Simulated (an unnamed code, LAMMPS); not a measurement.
# An extra electron or hole in 42Ga2O3-58Al2O3 (mol %) with crystalline order left by the classical run (95 atoms), part 2 of 4

Does an extra electron or hole in 42Ga2O3-58Al2O3 (mol %) with crystalline order left by the classical run (95 atoms) stay spread out, or do the atoms trap it?

unnamed code; Kohn-Sham DFT, RPBE, PAW (set soft_2), plane waves.

The cell: 16 Ga, 22 Al and 57 O. The quench rate of 100 K/ps far exceeds what a furnace or splat quench reaches. The network of bonds at the start is that of the classical potential that made the cell. The Brillouin zone is sampled at Γ only, in a cell whose shortest periodic width is 10 Å.

So far. Step 2 (Single point at the start): The r.m.s. force at the start is 0.58 eV/Å. Step 3 (Relaxation): The relaxation converged after 8 steps, 2.55 eV below its start, with a largest force component of 0.034 eV/Å.

## 4. Single point at the relaxed geometry

The electronic structure is read at the final geometry, in a run of its own.

input.yaml reads:

```yaml
crystal:
  lattice:
    - [9.81985, 0.0, 0.0]
    - [0.0, 9.81985, 0.0]
    - [0.0, 0.0, 9.81985]
  atoms:
    - { symbol: Ga, position: [0.4408, 0.92131, 0.69089] }
    - { symbol: Ga, position: [0.22126, 0.69651, 0.74012] }
    - { symbol: Ga, position: [0.71306, 0.04273, 0.88124] }
    - { symbol: Ga, position: [0.19242, 0.8128, 0.02384] }
    - { symbol: Ga, position: [0.03037, 0.45794, 0.30838] }
    - { symbol: Ga, position: [0.57884, 0.98806, 0.40916] }
    [... 83 atom lines left out ...]
    - { symbol: O, position: [0.80495, 0.97659, 0.03563] }
    - { symbol: O, position: [0.83026, 0.69803, 0.97475] }
    - { symbol: O, position: [0.79914, 0.91272, 0.76768] }
    - { symbol: O, position: [0.96859, 0.30148, 0.38111] }
    - { symbol: O, position: [0.0249, 0.13728, 0.7219] }
    - { symbol: O, position: [0.65105, 0.85237, 0.2895] }
kpoints:
  mp_grid: { grid: [1, 1, 1] }
hamiltonian:
  xc: rpbe
scf:
  occupations: { method: gaussian, width: 0.025 }
output:
  forces: true
  stress: true
  populations: true
  dos:
    method: { smearing: { sigma: 0.1 } }
    de: 0.1
    projected: { site_lists: { Al: [Al], Ga: [Ga], O: [O] } }
  eigenvalues: true
  write_density: true
  write_potential: true
  volumetric_format: npy
```

Launch:

```
> dft run input.yaml --threads 4 --pin off --max-ram 8192MiB --backend cpu --events-out ev --progress --plain --runs-dir out
```

Numbers of over 12 decimals in the logs are rounded to 6 here.

Output:

```text
[...]
Crystal: 95 atoms, lattice volume = 946.923 Å³
Basis set: ecut = 420 eV, 18613 PW (Γ), exchange–correlation on 144×144×144 points (8 copies of the dense FFT grid, shifted against one another)
Bands: 403, of which v1, the nominal top of the filled ones, is band 308 counted from 1 (307 counted from 0)
Symmetry: 1 space group operations
[...]
k-points: 1
[...]
SCF iter   1: F=—  HF=-105026.734119 eV  |F-HF|=—  |Δ(HF+E_count)|=         —  Δρ=5.24e-3  dr2=2.42e-1  ethr=1.77e-3  ⟨swp⟩=6.0  Hψ=1701  notcnv=0  defer=26
[...]
SCF iter  10: F=-105026.696316 eV  HF=-105026.696316 eV  |F-HF|=1.50e-8  |Δ(HF+E_count)|=   1.17e-8  Δρ=1.04e-6  dr2=1.06e-8  ethr=1.62e-11  ⟨swp⟩=8.0  Hψ=2246  notcnv=0
SCF 1 converged in 10 iterations: F = -105026.696316 eV  dr2 = 1.06e-8
[...]
SCF converged after 10 iterations
Free energy (F): -105026.696316 eV
[...]
Internal energy: -105026.696316 eV  (E = F + TS)
E sigma→0 (E₀):  -105026.696316 eV
Fermi energy:    9.285848 eV
[...]
--- Forces (eV/Å), atoms counted from 1 ---
  atom   1  Ga    -0.00879181     0.00257703     0.00231156
  atom   2  Ga     0.00165601    -0.01005677    -0.00108832
  atom   3  Ga     0.00041154     0.00730341     0.01599489
  atom   4  Ga     0.00476236    -0.00672604     0.00210402
  atom   5  Ga     0.00779381    -0.01270810     0.01852940
  atom   6  Ga    -0.00687293     0.01009219    -0.00423652
  atom   7  Ga    -0.01697779     0.01855826    -0.00980510
  atom   8  Ga     0.01889442     0.00484098    -0.00357202
  atom   9  Ga    -0.00526227    -0.00888998    -0.00054911
  atom  10  Ga    -0.00773464    -0.00793991     0.01247302
  atom  11  Ga    -0.00917423    -0.00457044    -0.00555006
  atom  12  Ga     0.00628029     0.00842078    -0.00505828
  atom  13  Ga    -0.00388637    -0.00424781    -0.00533305
  atom  14  Ga    -0.01012473     0.00622083    -0.01090562
[...]
atom  94  O     -0.00057294     0.00309363     0.00174665
  atom  95  O      0.00881853    -0.01001429    -0.00988861
  max |Σ_I F_I| component: 1.56e-5 eV/Å
--- Stress (GPa, compression-positive) ---
        9.758097       0.489912       1.456521
        0.489897      11.613074       0.128804
        1.456527       0.128810      14.483676
  P = ⅓ Tr σ = 11.9516 GPa (119.516 kbar)
--- Band table (eV) ---
[...]
--- Löwdin populations: 95 sites ---
  site symbol       q [e]
     0     Ga     11.9466
     1     Ga     11.9566
     2     Ga     11.8932
[...]
94      O      6.7425
  spilling = 0.005438 (of n_electrons = 616.000000)
```

It took 22 s on 4 threads of Arm Neoverse V1, shared host; peak memory 1.4 GiB.

The run gave:

```
free energy                                      : -105026.6963 eV
free energy per atom                             : -1105.5442 eV/atom
SCF cycles                                       : 10
pressure                                         : 11.95 GPa
r.m.s. force component                           : 0.00943 eV/Å
longest force                                    : 0.04584 eV/Å
Fermi energy                                     : 9.286 eV
gap (highest filled to lowest empty level) : 2.778 eV
spilling of the projection                       : 0.005438
```

Löwdin charges by element and coordination (they lack the spilled electrons, 0.035 e an atom on average):

| element | coordination | atoms | mean charge (e) | spread | least | most |
| --- | --- | --- | --- | --- | --- | --- |
| Al | all | 22 | 1.35 | 0.029 | 1.28 | 1.40 |
| Al | 4 | 7 | 1.37 | 0.0172 | 1.35 | 1.40 |
| Al | 5 | 9 | 1.35 | 0.0121 | 1.33 | 1.36 |
| Al | 6 | 6 | 1.31 | 0.012 | 1.28 | 1.32 |
| Ga | all | 16 | 1.06 | 0.0243 | 1.01 | 1.11 |
| Ga | 4 | 4 | 1.07 | 0.0125 | 1.06 | 1.09 |
| Ga | 5 | 4 | 1.08 | 0.0194 | 1.05 | 1.11 |
| Ga | 6 | 8 | 1.05 | 0.0261 | 1.01 | 1.10 |
| O | all | 57 | -0.759 | 0.052 | -0.863 | -0.634 |
| O | 2 | 1 | -0.854 | 0 | -0.854 | -0.854 |
| O | 3 | 34 | -0.769 | 0.0521 | -0.863 | -0.649 |
| O | 4 | 21 | -0.742 | 0.0395 | -0.809 | -0.634 |
| O | 5 | 1 | -0.657 | 0 | -0.657 | -0.657 |

Density of states as counts of states in windows of 1 eV (from the Fermi level), total and the larger projections:

| from (eV) | to (eV) | total | O p | Al p | Ga s |
| --- | --- | --- | --- | --- | --- |
| -14 | -13 | 9.3 | 0.2 | 0.1 | 0.0 |
| -13 | -10 | 0.0 | 0.0 | 0.0 | 0.0 |
| -10 | -9 | 1.0 | 0.6 | 0.0 | 0.3 |
| -9 | -8 | 21.9 | 14.6 | 0.8 | 3.9 |
| -8 | -7 | 31.1 | 22.1 | 1.7 | 2.4 |
| -7 | -6 | 41.2 | 30.9 | 3.1 | 1.0 |
| -6 | -5 | 49.8 | 39.9 | 3.2 | 0.7 |
| -5 | -4 | 55.4 | 47.7 | 2.8 | 0.3 |
| -4 | -3 | 62.3 | 57.1 | 1.6 | 0.2 |
| -3 | -2 | 64.4 | 61.3 | 0.8 | 0.1 |
| -2 | -1 | 14.8 | 14.3 | 0.1 | 0.0 |
| -1 | 1 | 0.0 | 0.0 | 0.0 | 0.0 |
| 1 | 2 | 2.0 | 0.1 | 0.0 | 0.7 |
| 2 | 3 | 0.0 | 0.0 | 0.0 | 0.0 |
| 3 | 4 | 10.8 | 2.8 | 0.8 | 3.9 |
| 4 | 5 | 19.0 | 4.5 | 2.2 | 6.7 |

Between -22 and -14 eV lie 265 more states.

The levels nearest the highest filled one (over half full), pooled over k-points and spins:

| level less the highest filled one (eV) | occupation |
| --- | --- |
| -0.518 | 2 |
| -0.482 | 2 |
| -0.284 | 2 |
| -0.262 | 2 |
| -0.230 | 2 |
| 0 | 2 |
| 2.78 | 0 |
| 4.64 | 0 |
| 4.88 | 0 |
| 4.93 | 0 |
| 5.11 | 0 |
| 5.21 | 0 |

Electrostatic potential energy in the ac plane at fractional y = 0.458, with atoms of Ga and Al and O within 0.2 Å of it. With pseudopotentials it is smooth inside the atoms' cores, unlike the true potential.

Values in eV, 13 rows by 16 columns, each cell a mean:
```
-12  -1  10  12   8  -5   0  -6   0 -22 -10   9   0 -18  -3  -5
  4   3   9  13   9  -2  -4  -4   7   7   7   8   0 -18  -2   6
 12  12  13  13  12   9   7   9  11   7   1   8  10  11  12  11
 12  13  12   8   3   5  10  11  11 -13 -26   1  13  13  11  11
  8  12   9  -4  -2  -5   6  10  10   4  -2  11  14  12   6   2
  6  10   9  -3  -4  -5  -2   3  11  12  13  14  14  12   6   1
  9  11  11   8   5   8 -10 -11   7   6  11  13  14  13  11   9
  0   4  11  11  13  13  12   5 -11 -12  -1  11  14  14  12   7
-13 -11  -3 -22  -8  12  12   4 -12 -12  -3  11  13  13   9  -7
-12  -8   1 -15  -5   9  11   9   5   3   9  11  10  11   9  -4
  1   8  11   9   4   4   9  12  13  12   8  -3  -7   2   1 -15
  4  11  12   9  -3   4  10  12  14  12   5 -12 -13  -7  -1 -16
 -4   4  11  10  -6   0   0   4   8 -10  -3  -1  -5   3   9   2
```
Columns run along a (9.8 Å; values clipped at the 3rd and 97th percentile), rows up along c (9.8 Å). Atoms in or near the plane, at fractional coordinates: Ga at (0.03, 0.31), Ga at (0.56, 0.37), Ga at (0.76, 0.11), Al at (0.40, 0.93), Al at (0.28, 0.61), O at (0.84, 0.91), O at (0.22, 0.31), O at (0.63, 0.71).

Valence density in the ac plane at fractional y = 0.458, with atoms of Ga and Al and O within 0.2 Å of it. It is the smooth field of the valence electrons, not physical close to the nuclei.

Ten steps, logarithmic in the rise over the least value, from '0' (0 e/Å³) to '9' (31 e/Å³), each cell a mean:
```
3321000111000124664211344212
2222100000000013443112565322
1233200000000001221112465311
1122200001110000011111233100
0011100011211000122110010000
0000000012211001355310000000
0000000012210002466420000110
1000000001100001455310001222
1000110000000001122100001232
1000110000111100000000001221
0000000001234310000000000111
0000000001345410000110000000
0000000000234311111221000000
0000000000012124422211000000
2211123210000148852110000001
7852356520000148851000000013
9962366531001123321000000014
6642245421011221100000000013
2210122210011221000011000122
3100001110001110000134311345
3100001221000000000268722455
2100012342100000001279722344
1100012443100001222234311122
2210001332100013553211111112
```
Columns run along a (9.8 Å), rows up along c (9.8 Å). Atoms in or near the plane, at fractional coordinates: Ga at (0.03, 0.31), Ga at (0.56, 0.37), Ga at (0.76, 0.11), Al at (0.40, 0.93), Al at (0.28, 0.61), O at (0.84, 0.91), O at (0.22, 0.31), O at (0.63, 0.71).

The highest filled and lowest empty levels differ by 2.78 eV (at Γ alone); a semilocal functional tends to put such gaps too low. In a disordered cell it changes from sample to sample, and tail or defect levels can set it. Mean Löwdin charges: Al +1.35, Ga +1.06, O -0.76 e (they miss 0.54 % of the electrons, so they add up to more than the cell's charge).

## 5. An extra electron, atoms held

The electron count changes by one with the atoms held: a vertical process, on a uniform background, with spin and a narrow Fermi–Dirac smearing. Its energy against the neutral cell hangs on the program's zero of potential.

input.yaml reads:

```yaml
crystal:
  lattice:
    - [9.81985, 0.0, 0.0]
    - [0.0, 9.81985, 0.0]
    - [0.0, 0.0, 9.81985]
  atoms:
    [... the 95 atom lines of step 4 ...]
total_charge: -1
kpoints:
  mp_grid: { grid: [1, 1, 1] }
hamiltonian:
  xc: rpbe
scf:
  occupations: { method: fermi_dirac, width: 0.01 }
  lower_state_search: "off"
output:
  forces: true
  stress: true
  populations: intrinsic
  dos:
    method: { smearing: { sigma: 0.08 } }
    de: 0.1
    projected: { site_lists: { Al: [Al], Ga: [Ga], O: [O] } }
  eigenvalues: true
  write_density: true
  write_potential: true
  volumetric_format: npy
magnetization:
  spin_polarized: true
  initial_magnetization: 1
```

Output:

```text
[...]
Crystal: 95 atoms, lattice volume = 946.923 Å³
Basis set: ecut = 420 eV, 18613 PW (Γ), exchange–correlation on 144×144×144 points (8 copies of the dense FFT grid, shifted against one another)
Bands: 404, of which v1, the nominal top of the filled ones, is band 309 counted from 1 (308 counted from 0)
Symmetry: 1 space group operations
[...]
k-points: 1
[...]
Starting moments: Σ|m| = 1 μB on 95 of 95 sites
[...]
SCF iter   1: F=—  HF=-105050.200428 eV  |F-HF|=—  |Δ(HF+E_count)|=         —  Δρ=6.12e-2 (↑5.96e-2 ↓6.12e-2)  dr2=1.11e2  dr2_m=2.07e-2  M=1.000 μB ∫|m|=1.052 μB  β_m=1.00  ethr=3.10e-3  ⟨swp⟩=6.0  Hψ=3190  notcnv=0  defer=28
[...]
spin=Collinear: Resta preconditioning applied to the charge; magnetization (m = ρ↑ − ρ↓) channel mixes plain (no charge-response kernel on spin).
SCF iter   2: F=—  HF=-105027.210787 eV  |F-HF|=—  |Δ(HF+E_count)|=         —  Δρ=3.56e-2 (↑3.54e-2 ↓3.56e-2)  dr2=3.84e1  dr2_m=9.82e-4  M=0.889 μB ∫|m|=0.992 μB  β_m=0.30  ethr=3.10e-3  ⟨swp⟩=2.0  Hψ=1510  notcnv=0  defer=180
[...]
SCF iter   8: F=—  HF=-105016.034709 eV  |F-HF|=—  |Δ(HF+E_count)|=   3.32e-3  Δρ=2.45e-4 (↑2.38e-4 ↓2.45e-4)  dr2=1.20e-3  dr2_m=2.13e-4  M=0.857 μB ∫|m|=0.971 μB  β_m=0.30  ethr=6.99e-7  ⟨swp⟩=3.0  Hψ=1150  notcnv=0  defer=180
[...]
spin-set hold released at iteration 8 (site moments contracting): the magnetisation degrees of freedom join the quasi-Newton model from the next iteration; the mixer history was flushed
SCF iter   9: F=—  HF=-105016.035848 eV  |F-HF|=—  |Δ(HF+E_count)|=   1.14e-3  Δρ=1.85e-4 (↑1.80e-4 ↓1.85e-4)  dr2=7.32e-4  dr2_m=1.20e-4  M=0.863 μB ∫|m|=0.979 μB  β_m=0.65  ethr=1.94e-7  ⟨swp⟩=2.5  Hψ=1131  notcnv=0  defer=180
SCF iter  10: F=—  HF=-105016.038007 eV  |F-HF|=—  |Δ(HF+E_count)|=   2.16e-3  Δρ=5.73e-5 (↑4.98e-5 ↓5.73e-5)  dr2=9.16e-5  dr2_m=3.43e-6  M=0.884 μB ∫|m|=1.009 μB  β_m=0.64  ethr=1.19e-7  ⟨swp⟩=2.5  Hψ=1259  notcnv=0  defer=180
[...]
SCF iter  14: F=-105016.039426 eV  HF=-105016.039426 eV  |F-HF|=1.99e-8  |Δ(HF+E_count)|=   3.00e-7  Δρ=1.41e-6 (↑1.41e-6 ↓1.38e-6)  dr2=6.56e-8  dr2_m=1.49e-9  M=0.894 μB ∫|m|=1.024 μB  β_m=0.78  ethr=1.62e-11  ⟨swp⟩=18.0  Hψ=7238  notcnv=0
SCF iter  15: F=-105016.039426 eV  HF=-105016.039426 eV  |F-HF|=4.69e-9  |Δ(HF+E_count)|=   4.66e-8  Δρ=8.14e-7 (↑8.06e-7 ↓8.14e-7)  dr2=2.12e-8  dr2_m=4.23e-10  M=0.894 μB ∫|m|=1.024 μB  ethr=1.06e-11  ⟨swp⟩=6.0  Hψ=4271  notcnv=0
SCF 1 converged in 15 iterations: F = -105016.039426 eV  dr2 = 2.12e-8
[...]
SCF converged after 15 iterations
Magnetization: 0.8944 μB (308.9472 up, 308.0528 down)
Absolute magnetization: 0.9749 μB (∫|ρ↑−ρ↓|, with the PAW one-centre terms)
[...]
Per-site moments (μB) at R_I (Å): [(0.00824423, 0.763117), (0.0065443, 0.785044), (0.00631367, 0.775519), (0.00925121, 0.786917), (0.00413904, 0.742350), [...]
Free energy (F): -105016.039426 eV
[...]
Internal energy: -105016.035292 eV  (E = F + TS)
E sigma→0 (E₀):  -105016.037359 eV
Entropy (-TS):   -0.004134 eV (-0.044 meV/atom)
Fermi energy:    10.672898 eV
[...]
Σ components = -105016.039426   (vs F -105016.039426, Δ=0.00e0)
--- Forces (eV/Å), atoms counted from 1 ---
  atom   1  Ga     0.00730173    -0.03558665     0.01238111
  atom   2  Ga    -0.02789942     0.03303970     0.04257624
  atom   3  Ga    -0.02992402    -0.07187040    -0.03722797
  atom   4  Ga    -0.02055871    -0.02678439    -0.07239015
[...]
atom  95  O      0.04183733    -0.02501141    -0.07864019
  max |Σ_I F_I| component: 4.86e-5 eV/Å
--- Stress (GPa, compression-positive) ---
       10.606162       0.506952       1.486409
        0.506937      12.337973       0.179879
        1.486416       0.179886      15.196110
  P = ⅓ Tr σ = 12.7134 GPa (127.134 kbar)
--- Band table (eV) ---
[...]
--- intrinsic populations: 95 sites ---
  site symbol       q [e]    m [muB]
     0     Ga     11.9860     0.0329
     1     Ga     11.9868     0.0222
     2     Ga     11.9296     0.0249
[...]
94      O      6.7995     0.0036
  spilling = 0.000000 (of n_electrons = 617.000000)
```

Elapsed: 52 s, on 4 threads; peak memory 2.3 GiB.

An extra electron, atoms held: the energy stands 10.7 eV above that of the reference, with a moment of 0.89 μB.

The levels nearest the highest filled one (over half full), pooled over k-points and spins:

| level less the highest filled one (eV) | occupation |
| --- | --- |
| -3.02 | 1 |
| -2.80 | 1 |
| -2.79 | 1 |
| 0 | 0.947 |
| 0.0577 | 0.053 |
| 1.89 | 0 |
| 1.95 | 0 |
| 2.13 | 0 |

Spin density in the ac plane at fractional y = 0.458, with atoms of Ga and Al and O within 0.2 Å of it.

Ten even steps from '0' (-1.21 × 1e-2 e/Å³) to '9' (2.53 × 1e-2 e/Å³), each cell a mean:
```
4333333333333332254333344333
3333333333333333333333487333
3333333333333333333333354333
3333333333333333333333333333
3333333333333333333333333333
3333333333333333345333333333
3333333333333333357433333333
3333333333333333333333333333
3333333333333333333333333333
3333333333333333333333333333
3333333333333333333333333333
3333333333333333333333333333
3333333333333333333333333333
3333333333333333333333333333
3443333333333332233333333333
2233364233333332233333333334
0033496233333333333333333344
3343354333333333333333333334
3443333333333333333333333333
3333333333333333333333433333
3333333333333333333431343344
3333333333333333333430343333
3344333333333333333344443333
4444333333333333343334333333
```
Columns run along a (9.8 Å), rows up along c (9.8 Å). Atoms in or near the plane, at fractional coordinates: Ga at (0.03, 0.31), Ga at (0.56, 0.37), Ga at (0.76, 0.11), Al at (0.40, 0.93), Al at (0.28, 0.61), O at (0.84, 0.91), O at (0.22, 0.31), O at (0.63, 0.71).

## 6. An extra electron, atoms relaxed

The atoms now respond to the charge; the energy gained comes from screening by the atoms, from trapping if the charge localises, and from any strain left in the reference.

input.yaml, the sections that differ from step 5:

```yaml
output:
  forces: true
relax:
  f_tol: 0.05
  max_steps: 90
# crystal, total_charge, kpoints, hamiltonian, scf, magnetization: as in step 5
```

Output:

```text
[...]
Crystal: 95 atoms, lattice volume = 946.923 Å³
Basis set: ecut = 420 eV, 18613 PW (Γ), exchange–correlation on 144×144×144 points (8 copies of the dense FFT grid, shifted against one another)
Bands: 404, of which v1, the nominal top of the filled ones, is band 309 counted from 1 (308 counted from 0)
Symmetry: 1 space group operations
[...]
k-points: 1
[...]
Starting moments: Σ|m| = 1 μB on 95 of 95 sites
[...]
SCF iter   1: F=—  HF=-105050.200428 eV  |F-HF|=—  |Δ(HF+E_count)|=         —  Δρ=6.12e-2 (↑5.96e-2 ↓6.12e-2)  dr2=1.11e2  dr2_m=2.07e-2  M=1.000 μB ∫|m|=1.052 μB  β_m=1.00  ethr=3.10e-3  ⟨swp⟩=6.0  Hψ=3190  notcnv=0  defer=28
[...]
SCF iter   2: F=—  HF=-105027.210791 eV  |F-HF|=—  |Δ(HF+E_count)|=         —  Δρ=3.56e-2 (↑3.54e-2 ↓3.56e-2)  dr2=3.84e1  dr2_m=9.82e-4  M=0.889 μB ∫|m|=0.992 μB  β_m=0.30  ethr=3.10e-3  ⟨swp⟩=2.0  Hψ=1510  notcnv=0  defer=180
[...]
SCF iter   8: F=—  HF=-105016.036021 eV  |F-HF|=—  |Δ(HF+E_count)|=   4.64e-3  Δρ=2.45e-4 (↑2.38e-4 ↓2.45e-4)  dr2=1.20e-3  dr2_m=2.13e-4  M=0.857 μB ∫|m|=0.971 μB  β_m=0.30  ethr=6.99e-7  ⟨swp⟩=2.0  Hψ=1324  notcnv=0  defer=180
[...]
SCF iter  12: F=-105016.039423 eV  HF=-105016.039419 eV  |F-HF|=4.25e-6  |Δ(HF+E_count)|=   3.63e-5  Δρ=1.04e-5 (↑1.04e-5 ↓9.92e-6)  dr2=3.19e-6  dr2_m=1.92e-7  M=0.892 μB ∫|m|=1.021 μB  ethr=3.06e-9  ⟨swp⟩=1.0  Hψ=2063  notcnv=0
SCF 1 converged in 12 iterations: F = -105016.039423 eV  dr2 = 3.19e-6
[...]
relax step   1: F+E_penalty+E_count = -105016.03942344 eV  Δ(F+E_penalty+E_count) = +0.000e0 eV  max|allowed force component| = 1.723e-1 eV/Å  Δτ_max = 0.0000 Å  (12 SCF iters, dr2 threshold 6.25e-5 eV, accepted)
[...]
relax step   2: F+E_penalty+E_count = -105016.05280865 eV  Δ(F+E_penalty+E_count) = -1.339e-2 eV  max|allowed force component| = 8.893e-2 eV/Å  Δτ_max = 0.0088 Å  (7 SCF iters, accepted)
[...]
relax step   3: F+E_penalty+E_count = -105016.05922411 eV  Δ(F+E_penalty+E_count) = -6.415e-3 eV  max|allowed force component| = 3.452e-2 eV/Å  Δτ_max = 0.0096 Å  (7 SCF iters, accepted)
SCF converged after 7 iterations
Magnetization: 0.8990 μB (308.9495 up, 308.0505 down)
Absolute magnetization: 0.9810 μB (∫|ρ↑−ρ↓|, with the PAW one-centre terms)
[...]
Per-site moments (μB) at R_I (Å): [(0.00889252, 0.765241), (0.00675199, 0.787069), (0.00617653, 0.776102), (0.010008, 0.790412), (0.00429546, 0.743966), [...]
Free energy (F): -105016.059224 eV
[...]
Internal energy: -105016.055224 eV  (E = F + TS)
E sigma→0 (E₀):  -105016.057224 eV
Entropy (-TS):   -0.004000 eV (-0.042 meV/atom)
Fermi energy:    10.635707 eV
[...]
Σ components = -105016.059224   (vs F -105016.059224, Δ=0.00e0)
--- Forces (eV/Å), atoms counted from 1 ---
  atom   1  Ga     0.01692349    -0.00468432    -0.01508147
  atom   2  Ga     0.00025985    -0.00371861    -0.00600702
  atom   3  Ga    -0.00384766     0.00029224     0.00019155
  atom   4  Ga    -0.00292827     0.00395479     0.00280806
[...]
atom  95  O     -0.00756577     0.00741543    -0.00889803
  max |Σ_I F_I| component: 3.32e-5 eV/Å
--- Relaxed structure (3 steps of the walk, 3 accepted, 0 SCFs on fresh bases) ---
  F+E_penalty+E_count = -105016.05922411 eV   max|allowed force component| = 3.452e-2 eV/Å
  atoms:
    - { symbol: Ga, position: [0.440974, 0.921473, 0.691093] }
    - { symbol: Ga, position: [0.220938, 0.696530, 0.739778] }
    - { symbol: Ga, position: [0.712620, 0.042427, 0.881288] }
    - { symbol: Ga, position: [0.192145, 0.812770, 0.023916] }
[...]
- { symbol: O, position: [0.651537, 0.852898, 0.289162] }
```

It took 64 s on 4 threads; peak memory 2.2 GiB; 4.2 min of CPU time.

The relaxation converged after 3 steps, 0.0198 eV below its start, with a largest force component of 0.035 eV/Å.

An extra electron, atoms relaxed: the energy stands 10.6 eV above that of the reference, with a moment of 0.90 μB.

(Part 2 of 4 ends here.)

[Logs are printed without paths, hosts, clocks, repeated set-up lines and the standing remarks that a program may print on its own settings, such as how far it seeks lower states.]

[Hosts, paths, dates, database ids (printed as entryN), source tags and the programs' standing remarks are cut or masked in the printed files.]
